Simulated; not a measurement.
# A thicker film of BaO (110) from five thinner ones

In a field along its normal an insulating film takes a dipole p. Written as a length, p/(ε₀AE), it should grow by 1 − 1/ε for each ångström added.

**Method.** Plane waves with PAW datasets (the program's set soft_2), PBE; rocksalt films relaxed at a bulk in-plane lattice constant near the measured one, then held in weak fields of both signs with a dipole correction (A is the cell's area, E the outer field).

```
     run  distance between the outer atoms (Å)  p/(ε₀AE) (Å)
 5 units                                 7.749         8.675
 6 units                                 9.914        10.086
 8 units                                13.865        13.103
 9 units                                15.762        14.625
12 units                                21.771        19.136
16 units                                29.677             ?
```

Q: Estimate the withheld value from the rows shown.

A least-squares line through the 5 rows shown has slope 0.7522 and intercept 2.7355; no row lies more than 0.111 Å off it. That slope means ε = 1/(1 − 0.7522) = 4.04. At 29.677 it gives 0.7522 × 29.677 + 2.7355 = 25.059 Å, beyond the rows fitted. Rounding and scatter of the rows alone allow about ±0.251 Å there.

The run itself gives 25.162 Å: a miss of +0.103 Å, or 0.4 % of the value. The length is met to within 1 %, though ε is more sensitive than the length: the two thickest films give ε = 4.21.

Caveats: This is the electronic response alone. A unit is one step of the cut along the normal (a plane, a pair of planes or a cell), and the layers relax along it, away from their bulk spacing where the functional's lattice constant differs from the one held.

Wall times in the study that this comes from, which may hold more runs than are used here (BaO), all on 16 threads of Arm Neoverse V1, shared host:

| run | level | atoms | k-mesh | cutoff | runs | wall time |
| --- | --- | --- | --- | --- | --- | --- |
| relaxation of atoms | PBE | 10 to 32 | 8×6×1 | 420 eV | 12 | 29 s to 5.4 min each |
| SCF | PBE | 10 to 32 | 8×6×1 | 420 eV | 17 | 8.9 to 93 s each |
| SCF and DOS | PBE | 32 | 8×6×1 | 420 eV | 1 | 86 s |
| SCF and bands | PBE | 2 | 10×10×10 | 420 eV | 1 | 0.69 s |
| align-bands (post-processing) | PBE | 32 | – | – | 2 | 0.07 to 0.09 s each |
| SCF | HSE06 | 2 | 6×6×6 | 420 eV | 1 | 2.8 s |

[Logs are printed without paths, hosts, clocks, repeated set-up lines and the standing remarks that a program may print on its own settings, such as how far it seeks lower states.]
